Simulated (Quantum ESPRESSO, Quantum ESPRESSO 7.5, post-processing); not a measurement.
# Hf(0001), 4 layers: parallel layout and speed

Aim: which layout of ranks, pools and threads brings Hf(0001), 4 layers to self-consistency fastest, and whether the result stays the same.

Program: Quantum ESPRESSO 7.5. Level of theory: plane-wave DFT, PBE, PseudoDojo norm-conserving pseudopotentials. Results are calculated unless marked as measured.

Most raw output is cut from this account.

**1. Starting point**

The cell holds 4 atoms: 4 Hf. Its edges and angles: a = 3.200 Å, b = 3.200 Å, c = 23.594 Å, α = 90.0°, β = 90.0°, γ = 60.0°. It derives from Hf. Vacuum lies along c.

**2. SCF with pw.x: 4 ranks, 4 pools, 1 thread a rank**

The first run is the reference of the series.

c0.in reads:

```
&control
  prefix = 'c0'
  outdir = './out'
  pseudo_dir = './pseudo'
  calculation = 'scf'
  tprnfor = .true.
/
&system
  ibrav = 0
  nat = 4
  ntyp = 1
  ecutwfc = 50
  ecutrho = 200
  occupations = 'smearing'
  smearing = 'mv'
  degauss = 0.02
  assume_isolated = 'esm'
  esm_bc = 'bc1'
/
&electrons
  conv_thr = 1e-07
  mixing_beta = 0.4
  electron_maxstep = 120
  mixing_mode = 'local-TF'
/
ATOMIC_SPECIES
  Hf  178.4900  Hf.dojo-sr-pbe-0.4.1-standard.upf
CELL_PARAMETERS angstrom
  3.20000000000000 0.00000000000000 0.00000000000000
  1.60000000000000 2.77128129211020 0.00000000000000
  0.00000000000000 0.00000000000000 23.59360000000000
ATOMIC_POSITIONS crystal
  Hf  0.666666666700 0.666666666700 -0.160924996609
  Hf  0.000000000000 0.000000000000 -0.053641665536
  Hf  0.666666666700 0.666666666700 0.053641665536
  Hf  0.000000000000 0.000000000000 0.160924996609
K_POINTS automatic
  12 12 1 0 0 0
```

Launch:

```
$ OMP_NUM_THREADS=1 mpirun -n 4 pw.x -nk 4 -in c0.in > c0.out
```

Elapsed: 100 s, on 4 MPI ranks of Arm Neoverse V2, shared host; peak memory 0.48 GiB.

Read from the output:

```
free energy                                                    : -6138.3370 eV
Fermi energy                                                   : -4.352 eV
vacuum line at the lower end of the cell, over the Fermi level : 4.352 eV
vacuum line at the upper end of the cell, over the Fermi level : 4.352 eV
```

The potential energy, planar mean oscillates, so the rows of the table below give means over windows of 1 Å about each position, cut where the curve ends. Its maxima inside the range that stand out by 2 % of the span (Å: eV): -2.5: -0.456, 0.0: -0.655, 2.5: -0.456. Its minima: -3.8: -24.2, -1.3: -23.9, 1.3: -23.9, 3.8: -24.2.

Electrostatic potential energy of an electron; zero at the Fermi level. The potential energy, planar mean by z; means over each step:

z (Å), potential energy, planar mean (eV) and a bar from the least value:
```
      -11        4.4 ##############################
      -10        4.4 ##############################
       -9        4.4 ##############################
       -8        4.3 ##############################
       -7        4.3 ##############################
       -6        3.7 #############################
       -5       -0.7 ########################
       -4      -18.8 
       -3       -6.7 ################
       -2       -7.9 ##############
       -1      -17.6 ##
        0       -2.3 #####################
        1      -17.6 ##
        2       -7.9 ##############
        3       -6.7 ################
        4      -18.8 
        5       -0.7 ########################
        6        3.7 #############################
        7        4.3 ##############################
        8        4.3 ##############################
        9        4.4 ##############################
       10        4.4 ##############################
       11        4.4 ##############################
```

The program's own clock; routines nest. Time by routine:

```csv
routine,wall time (s),calls
PWSCF,99.44,1
electrons,97.93,1
c_bands,77.26,37
cegterg,63.72,185
h_psi,52.54,1443
fftw,43.23,36195
vloc_psi,39.71,1443
mix_rho,10.53,37
sum_band,8.04,37
ffts,6.52,3185
add_vuspsi,6.48,1443
calbec,6.43,1463
h_psi:calbec,6.22,1443
v_of_rho,1.87,38
```

The vacuum levels are read from the outermost 0.7 Å of the cell on either side.

The run needed 37 iterations to bring the estimated error under 1e-07 Ry; the largest force on any atom, held or free, is 0.87 eV/Å.

Inside the slab this potential holds the local part of the pseudopotentials, which can be repulsive at the nuclei; only its value in the vacuum has a meaning of its own.

**3. SCF with pw.x: 4 ranks, 2 pools, 1 thread a rank**

c1.in, as its differences from the input of step 2:

```diff
@@ -1,3 +1,3 @@
 &control
-  prefix = 'c0'
+  prefix = 'c1'
   outdir = './out'
```

Launch:

```
$ OMP_NUM_THREADS=1 mpirun -n 4 pw.x -nk 2 -in c1.in > c1.out
```

The job ended after 91 s (4 MPI ranks; peak memory 0.39 GiB; 6.1 min of CPU time).

This step gave:

```
Fermi energy                                                   : -4.351 eV
vacuum line at the lower end of the cell, over the Fermi level : 4.351 eV
vacuum line at the upper end of the cell, over the Fermi level : 4.351 eV
```

The program's own clock; routines nest. Time by routine:

| routine | wall time (s) | calls |
| --- | --- | --- |
| PWSCF | 90.69 | 1 |
| electrons | 89.27 | 1 |
| c_bands | 74.74 | 37 |
| cegterg | 64.67 | 370 |
| h_psi | 54.05 | 2338 |
| fftw | 46.81 | 67924 |
| vloc_psi | 42.25 | 2338 |
| sum_band | 8.59 | 37 |
| calbec | 6 | 2378 |
| add_vuspsi | 5.86 | 2338 |
| h_psi:calbec | 5.79 | 2338 |
| mix_rho | 5.03 | 37 |
| ffts | 3.08 | 3141 |
| cdiaghg | 1.56 | 2328 |

Counted from each run's own zero (the Fermi level), the vacuum level differs from the first run's by -2 meV.

**4. SCF with pw.x: 4 ranks, 1 pool, 1 thread a rank**

c2.in, as its differences from the input of step 3:

```diff
@@ -1,3 +1,3 @@
 &control
-  prefix = 'c1'
+  prefix = 'c2'
   outdir = './out'
```

Launch:

```
$ OMP_NUM_THREADS=1 mpirun -n 4 pw.x -nk 1 -in c2.in > c2.out
```

Run time: 69 s. Hardware: 4 MPI ranks; peak memory 0.31 GiB; 4.6 min of CPU time.

The program's own clock; routines nest. Time by routine:

```csv
routine,wall time (s),calls
PWSCF,68.68,1
electrons,67.28,1
c_bands,58.85,28
cegterg,54.87,534
h_psi,44.41,4023
fftw,37.65,107474
vloc_psi,34.63,4023
sum_band,6.23,28
calbec,5.04,4099
h_psi:calbec,4.85,4023
add_vuspsi,4.8,4023
cdiaghg,2.72,4004
mix_rho,1.82,28
ffts,1.07,2149
```

Counted from each run's own zero (the Fermi level), the vacuum level differs from the first run's by -2 meV.

**5. Self-consistent run: 2 ranks, 2 pools, 2 threads a rank**

c3.in, as its differences from the input of step 4:

```diff
@@ -1,3 +1,3 @@
 &control
-  prefix = 'c2'
+  prefix = 'c3'
   outdir = './out'
```

Launch:

```
$ OMP_NUM_THREADS=2 mpirun -n 2 pw.x -nk 2 -in c3.in > c3.out
```

Run time: 5 min. Hardware: 2 MPI ranks; peak memory 0.3 GiB; 13 min of CPU time.

The program's own clock; routines nest. Time by routine:

| routine | wall time (s) | calls |
| --- | --- | --- |
| PWSCF | 300.3 | 1 |
| electrons | 295.9 | 1 |
| c_bands | 252.1 | 31 |
| fftw | 235.6 | 60988 |
| cegterg | 227.7 | 310 |
| h_psi | 219.2 | 2243 |
| vloc_psi | 207.1 | 2243 |
| sum_band | 36.88 | 31 |
| add_vuspsi | 6.2 | 2243 |
| calbec | 5.9 | 2283 |
| h_psi:calbec | 5.68 | 2243 |
| mix_rho | 5.61 | 31 |
| init_run | 3.86 | 1 |
| wfcinit | 3.64 | 1 |

Counted from each run's own zero (the Fermi level), the vacuum level differs from the first run's by -2 meV.

**6. Ground state: 2 ranks, 1 pool, 2 threads a rank**

c4.in, as its differences from the input of step 5:

```diff
@@ -1,3 +1,3 @@
 &control
-  prefix = 'c3'
+  prefix = 'c4'
   outdir = './out'
```

Launch:

```
$ OMP_NUM_THREADS=2 mpirun -n 2 pw.x -nk 1 -in c4.in > c4.out
```

Run time: 90 s. Hardware: 2 MPI ranks; peak memory 0.24 GiB; 4.8 min of CPU time.

This step gave:

* Fermi energy: -4.354 eV
* vacuum line at the lower end of the cell, over the Fermi level: 4.354 eV
* vacuum line at the upper end of the cell, over the Fermi level: 4.354 eV

The program's own clock; routines nest. Time by routine:

```csv
routine,wall time (s),calls
PWSCF,89.23,1
electrons,87.5,1
c_bands,75,30
cegterg,66.58,570
h_psi,55.75,3661
fftw,46.41,109110
vloc_psi,45.01,3661
sum_band,9,30
add_vuspsi,5.4,3661
calbec,5.37,3737
h_psi:calbec,5.16,3661
mix_rho,2.87,30
cdiaghg,2.45,3642
init_us_2,1.88,1178
```

Counted from each run's own zero (the Fermi level), the vacuum level differs from the first run's by +1 meV.

**7. Self-consistent run: 1 rank, 1 pool, 4 threads a rank**

c5.in, as its differences from the input of step 6:

```diff
@@ -1,3 +1,3 @@
 &control
-  prefix = 'c4'
+  prefix = 'c5'
   outdir = './out'
```

Launch:

```
$ OMP_NUM_THREADS=4 pw.x -nk 1 -in c5.in > c5.out
```

Elapsed: 13 min, on 1 MPI rank; peak memory 0.21 GiB.

Numbers from this step:

```
Fermi energy                                                   : -4.353 eV
vacuum line at the lower end of the cell, over the Fermi level : 4.353 eV
vacuum line at the upper end of the cell, over the Fermi level : 4.353 eV
```

The program's own clock; routines nest. Time by routine:

| routine | wall time (s) | calls |
| --- | --- | --- |
| PWSCF | 778.7 | 1 |
| electrons | 767.3 | 1 |
| fftw | 713.2 | 110701 |
| c_bands | 648.8 | 31 |
| cegterg | 631.4 | 590 |
| h_psi | 628.1 | 3997 |
| vloc_psi | 616.6 | 3997 |
| sum_band | 113.4 | 31 |
| init_run | 10.85 | 1 |
| wfcinit | 10.62 | 1 |
| add_vuspsi | 5.87 | 3997 |
| calbec | 5.62 | 4073 |
| h_psi:calbec | 5.42 | 3997 |
| mix_rho | 3.94 | 31 |

Counted from each run's own zero (the Fermi level), the vacuum level differs from the first run's by +1 meV.

**8. Self-consistent run: 2 ranks, 2 pools, 1 thread a rank**

c6.in, as its differences from the input of step 7:

```diff
@@ -1,3 +1,3 @@
 &control
-  prefix = 'c5'
+  prefix = 'c6'
   outdir = './out'
```

Launch:

```
$ OMP_NUM_THREADS=1 mpirun -n 2 pw.x -nk 2 -in c6.in > c6.out
```

The job ended after 2.5 min (2 MPI ranks; peak memory 0.3 GiB; 5 min of CPU time).

Read from the output:

- Fermi energy: -4.351 eV
- vacuum line at the lower end of the cell, over the Fermi level: 4.351 eV
- vacuum line at the upper end of the cell, over the Fermi level: 4.351 eV

The program's own clock; routines nest. Time by routine:

| routine | wall time (s) | calls |
| --- | --- | --- |
| PWSCF | 149.1 | 1 |
| electrons | 146.4 | 1 |
| c_bands | 122.9 | 28 |
| cegterg | 105.2 | 280 |
| h_psi | 87.02 | 2175 |
| fftw | 71.02 | 56790 |
| vloc_psi | 66.07 | 2175 |
| sum_band | 12.63 | 28 |
| calbec | 10.61 | 2215 |
| add_vuspsi | 10.5 | 2175 |
| h_psi:calbec | 10.2 | 2175 |
| mix_rho | 9.19 | 28 |
| ffts | 5.54 | 2553 |
| init_run | 1.94 | 1 |

Counted from each run's own zero (the Fermi level), the vacuum level differs from the first run's by -1 meV.

**9. Ground state: 1 rank, 1 pool, 1 thread a rank**

c7.in, as its differences from the input of step 8:

```diff
@@ -1,3 +1,3 @@
 &control
-  prefix = 'c6'
+  prefix = 'c7'
   outdir = './out'
```

Launch:

```
$ OMP_NUM_THREADS=1 pw.x -nk 1 -in c7.in > c7.out
```

Wall time 4.1 min (1 MPI rank); peak memory 0.21 GiB.

Read from the output:

* Fermi energy: -4.352 eV
* vacuum line at the lower end of the cell, over the Fermi level: 4.352 eV
* vacuum line at the upper end of the cell, over the Fermi level: 4.352 eV

The program's own clock; routines nest. Time by routine:

```csv
routine,wall time (s),calls
PWSCF,244.7,1
electrons,240,1
c_bands,203.7,30
cegterg,186.7,571
h_psi,156.4,3716
fftw,129.9,105874
vloc_psi,119.1,3716
sum_band,24.63,30
calbec,18.91,3792
add_vuspsi,18.69,3716
h_psi:calbec,18.12,3716
mix_rho,10.12,30
ffts,6.13,2879
init_us_2,3.72,1178
```

Counted from each run's own zero (the Fermi level), the vacuum level differs from the first run's by -0 meV.

**10. The series side by side**

All levels:

```
                             level  vacuum level over the Fermi level (eV)  its change from the first (meV)  energy from the first (meV an atom)  SCF iterations  wall time (s)  peak memory (GiB)  CPU time (s)
 4 ranks, 4 pools, 1 thread a rank                                   4.352                                0                                    0              37          99.96               0.48         399.6
 4 ranks, 2 pools, 1 thread a rank                                   4.351                             -1.7                             -6.80e-5              37          91.21               0.39         364.6
  4 ranks, 1 pool, 1 thread a rank                                   4.351                             -1.6                              3.40e-5              28           69.2               0.31         276.5
2 ranks, 2 pools, 2 threads a rank                                   4.351                             -1.7                             -1.02e-4              31          300.9                0.3         789.4
 2 ranks, 1 pool, 2 threads a rank                                   4.354                              1.2                              4.08e-4              30          89.75               0.24         288.5
  1 rank, 1 pool, 4 threads a rank                                   4.353                              0.9                              1.36e-4              31          779.2               0.21          1438
 2 ranks, 2 pools, 1 thread a rank                                   4.351                             -0.9                             -6.80e-5              28          149.6                0.3           299
   1 rank, 1 pool, 1 thread a rank                                   4.352                             -0.4                              5.44e-4              30          245.1               0.21         245.1
```

**11. A check by hand**

Efficiency = (t₁ n₁)/(t₂ n₂) an iteration = (245.1/30 × 1) / (91.2/37 × 4) = 0.83.

**12. Outcome**

```
fastest                            : 4 ranks, 1 pool, 1 thread a rank: 69 s, 28 iterations
slowest that converged             : 1 rank, 1 pool, 4 threads a rank: 13 min, 31 iterations
largest change of the vacuum level : 2 meV
```

**Reading.** The fastest choice is 4 ranks, 1 pool, 1 thread a rank: 69 s, 28 iterations. From 1 to 4 cores the time an iteration falls from 8.2 to 2.5 s, a parallel efficiency of 83 % by this measure and of 67 % in wall time; iterations differ in number and cost. On all 4 cores the layouts span 2.5 s (4 ranks, 2 pools, 1 thread a rank) to 25 s an iteration (1 rank, 1 pool, 4 threads a rank), and 0.21 to 0.48 GiB. Some layouts with several threads a rank ran hardly faster than one core, or slower; the cause (binding, or neighbours on the host) was not examined. The vacuum level differs by up to 3 meV between layouts, the slack that the SCF threshold leaves. Iteration counts run from 28 to 37 with the layout alone. The times come from a shared host and are rough. Peak memory is sampled during the run and can miss the peak. The geometry is as built, not relaxed.

[Logs are printed without paths, hosts, clocks, repeated set-up lines and the standing remarks that a program may print on its own settings, such as how far it seeks lower states.]

[Hosts, paths, dates, database ids (printed as entryN), source tags and the programs' standing remarks are cut or masked in the printed files.]

[Maps of the electrostatic potential energy from the unnamed code leave out the sawtooth potential of an applied field or a dipole correction, so their vacuum need not be flat; planar profiles and work functions include it.]
